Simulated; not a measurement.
# Al(111) / 3 layers Pt(111) / Al(111): resistance against film thickness, part 2 of 2

How does the resistance across the layers grow with the film in Al(111) / 3 layers Pt(111) / Al(111)?

unnamed code; plane-wave DFT, PBE, PAW files; ballistic transport by layer matching (Landauer), zero bias; PAW set soft_1.

So far. Step 5 (With 8 layers, film layers 8): The conductance of the junction is 7.1e14 S/m², 1.1 % over the 7.0e14 S/m² of the last finished run, within the error estimates, leads' steps apart, of 4.4 and 6 %.

**6. With 10 layers, film layers 10**

The stack now holds 10 film layers; the k-mesh follows the cell, and the energies span -0.27 to 0.27 eV.

System of this step: Al(111) / 10 layers Pt(111) / Al(111). The cell holds 18 atoms: 8 Al and 10 Pt. Its edges and angles: a = 2.862 Å, b = 2.862 Å, c = 39.950 Å, α = 90.0°, β = 90.0°, γ = 120.0°. It derives from Al and Pt. Regions: lead, 8 atoms (8 Al); films, 10 atoms (10 Pt). The structure is stacked along c, and the current runs across the ab planes.

The input, input.yaml:

```yaml
crystal:
  lattice:
    - [2.862347037, 0.0, 0.0]
    - [-1.4311735185, 2.4788652485, 0.0]
    - [0.0, 0.0, 39.9498159362]
  atoms:
    - { symbol: Al, position: [0.0, 0.0, 0.0292504047] }
    - { symbol: Al, position: [0.3333333333, 0.6666666667, 0.0877512142] }
    - { symbol: Al, position: [0.6666666667, 0.3333333333, 0.1462520236] }
    - { symbol: Al, position: [0.0, 0.0, 0.204752833] }
    - { symbol: Pt, position: [0.3333333333, 0.6666666667, 0.260602914] }
    - { symbol: Pt, position: [0.6666666667, 0.3333333333, 0.3138022664] }
    - { symbol: Pt, position: [0.0, 0.0, 0.3670016189] }
    - { symbol: Pt, position: [0.3333333333, 0.6666666667, 0.4202009713] }
    - { symbol: Pt, position: [0.6666666667, 0.3333333333, 0.4734003238] }
    - { symbol: Pt, position: [0.0, 0.0, 0.5265996762] }
    - { symbol: Pt, position: [0.3333333333, 0.6666666667, 0.5797990287] }
    - { symbol: Pt, position: [0.6666666667, 0.3333333333, 0.6329983811] }
    - { symbol: Pt, position: [0.0, 0.0, 0.6861977336] }
    - { symbol: Pt, position: [0.3333333333, 0.6666666667, 0.739397086] }
    - { symbol: Al, position: [0.6666666667, 0.3333333333, 0.795247167] }
    - { symbol: Al, position: [0.0, 0.0, 0.8537479764] }
    - { symbol: Al, position: [0.3333333333, 0.6666666667, 0.9122487858] }
    - { symbol: Al, position: [0.6666666667, 0.3333333333, 0.9707495953] }
kpoints:
  mp_grid: { grid: [15, 15, 1] }
hamiltonian:
  xc: pbe
  pseudopotentials: { kind: paw, paw: { folder: soft_1 } }
scf:
  occupations: { method: fermi_dirac, width: 0.1 }
output:
  transmission:
    leads: [[0, 1]]
    kmesh: [30, 30]
    e_range: [-0.27, 0.27]
    de: 0.036
  write_potential: true
  write_density: true
  volumetric_format: npy
```

On the command line:

```bash
$ dft run input.yaml --threads 4 --pin off --max-ram 8192MiB --backend cpu --events-out ev --progress --plain --runs-dir out
```

Run time: 61 s. Hardware: 4 threads of Intel Xeon Platinum 8375C at 2.90GHz (Ice Lake), shared host; peak memory 1.4 GiB.

Numbers from this step:

```yaml
free_energy: -129548.0309 eV
energy_at_zero_smearing: -129547.7531 eV
fermi_energy: 16.13 eV
step_of_the_lead_s_potential: 3.3 meV
estimated_errors_of_the_lead_s_conductance: 0, 3.8, 0.3 % (band edges, k-mesh, distance from neutral)
lead_conductance_per_cell: 1.352 G₀
conductance_of_the_junction: 7.68e14 S/m²
junction_conductance_per_cell: 0.7032 G₀
estimated_errors_of_the_junction_s_conductance: 0.1, 0, 5.6, 4.8, 0.7 % (energy step, band edges, k-mesh, leads' steps, distance from neutral)
area_resistance_that_the_stack_adds_contact_term_taken_off_spin_by_spin: 0.6251 fΩ m²
```

Per spin. Table of transmission, zone mean by energy, zero at the Fermi level:

| energy (eV) | transmission, zone mean |
| --- | --- |
| -0.270 | 0.691 |
| -0.234 | 0.715 |
| -0.198 | 0.635 |
| -0.162 | 0.619 |
| -0.126 | 0.660 |
| -0.090 | 0.701 |
| -0.054 | 0.729 |
| -0.018 | 0.727 |
| 0.018 | 0.719 |
| 0.054 | 0.664 |
| 0.090 | 0.680 |
| 0.126 | 0.636 |
| 0.162 | 0.606 |
| 0.198 | 0.601 |
| 0.234 | 0.629 |
| 0.270 | 0.591 |

The conductance of the junction is 7.7e14 S/m², 8.1 % over the 7.1e14 S/m² of the last finished run, no more than the error estimates, leads' steps apart, of 6 and 5.6 % together.

**7. All levels side by side**

Times are for 4 threads of Intel Xeon Platinum 8375C at 2.90GHz (Ice Lake), shared host. The runs compared:

| no. | film layers | area resistance that the stack adds (contact term taken off, spin by spin) (fΩ m²) | conductance of the junction (S/m²) | time | memory (GiB) |
| --- | --- | --- | --- | --- | --- |
| 1 | 3 | 0.7917 | 6.81e14 | 60 s | 0.71 |
| 2 | 5 | 0.7240 | 7.14e14 | 38 s | 0.94 |
| 3 | 6 | 0.7460 | 7.02e14 | 38 s | 0.98 |
| 4 | 8 | 0.7303 | 7.10e14 | 53 s | 1.2 |
| 5 | 10 | 0.6251 | 7.68e14 | 61 s | 1.4 |

**8. With 5 layers**

The same run once more with an input made wrong on purpose.

This step: plane-wave DFT, PBE, PAW files; ballistic transport by layer matching (Landauer), zero bias; changed: output.transmission.leads = [[0, 7], [1, 14]], scf.max_iter = 75.

System of this step: Al(111) / 5 layers Pt(111) / Al(111). The cell holds 15 atoms: 10 Al and 5 Pt. Cell: a = 2.862 Å, b = 2.862 Å, c = 33.997 Å, α = 90.0°, β = 90.0°, γ = 120.0°. It derives from Al and Pt. Regions: lead, 10 atoms (10 Al); films, 5 atoms (5 Pt). The structure is stacked along c, and the current runs across the ab planes.

The input, input.yaml:

```yaml
crystal:
  lattice:
    - [2.862347037, 0.0, 0.0]
    - [-1.4311735185, 2.4788652485, 0.0]
    - [0.0, 0.0, 33.9974873831]
  atoms:
    - { symbol: Al, position: [0.0, 0.0, 0.0343716073] }
    - { symbol: Al, position: [0.3333333333, 0.6666666667, 0.1031148218] }
    - { symbol: Al, position: [0.6666666667, 0.3333333333, 0.1718580364] }
    - { symbol: Al, position: [0.0, 0.0, 0.2406012509] }
    - { symbol: Pt, position: [0.3333333333, 0.6666666667, 0.3062296436] }
    - { symbol: Pt, position: [0.6666666667, 0.3333333333, 0.3687432145] }
    - { symbol: Pt, position: [0.0, 0.0, 0.4312567855] }
    - { symbol: Pt, position: [0.3333333333, 0.6666666667, 0.4937703564] }
    - { symbol: Pt, position: [0.6666666667, 0.3333333333, 0.5562839273] }
    - { symbol: Al, position: [0.0, 0.0, 0.62191232] }
    - { symbol: Al, position: [0.3333333333, 0.6666666667, 0.6906555345] }
    - { symbol: Al, position: [0.6666666667, 0.3333333333, 0.7593987491] }
    - { symbol: Al, position: [0.0, 0.0, 0.8281419636] }
    - { symbol: Al, position: [0.3333333333, 0.6666666667, 0.8968851782] }
    - { symbol: Al, position: [0.6666666667, 0.3333333333, 0.9656283927] }
kpoints:
  mp_grid: { grid: [15, 15, 1] }
hamiltonian:
  xc: pbe
  pseudopotentials: { kind: paw, paw: { folder: soft_1 } }
scf:
  occupations: { method: fermi_dirac, width: 0.1 }
  max_iter: 75
output:
  transmission:
    leads: [[0, 7], [1, 14]]
    kmesh: [30, 30]
    e_range: [-0.27, 0.27]
    de: 0.036
  write_potential: true
  write_density: true
  volumetric_format: npy
```

The job ended after 0.05 s (4 threads; peak memory 0.12 GiB).

The input was rejected at the start.

The program's message: “Error: inconsistent input (output.transmission.leads, crystal): the sites of the lead [0, 7] differ in their species, or no multiple of their step up to half the cell repeats the moments and Hubbard p …”

The change that led to it: output.transmission.leads = [[0, 7], [1, 14]].

**9. Summary of results**

```
area resistance, 3 layers  : 0.792 fΩ m²
area resistance, 5 layers  : 0.724 fΩ m²
area resistance, 6 layers  : 0.746 fΩ m²
area resistance, 8 layers  : 0.730 fΩ m²
area resistance, 10 layers : 0.625 fΩ m²
```

In words: The stack adds 0.79 fΩ m² with 3 layers and 0.63 fΩ m² with 10. From 5 layers on no step exceeds the two runs' error estimates together, as expected where only the two interfaces scatter; half the mean, 0.35 fΩ m², is a rough coherent figure for one interface. Atoms sit on ideal sites and aren't relaxed. Spin-orbit coupling is left out, which matters for Pt. Pt(111) is stretched by 3.2 % in plane to fit Al(111), at its own atomic volume.

[Logs are printed without paths, hosts, clocks, repeated set-up lines and the standing remarks that a program may print on its own settings, such as how far it seeks lower states.]

[Hosts, paths, dates, database ids (printed as entryN), source tags and the programs' standing remarks are cut or masked in the printed files.]
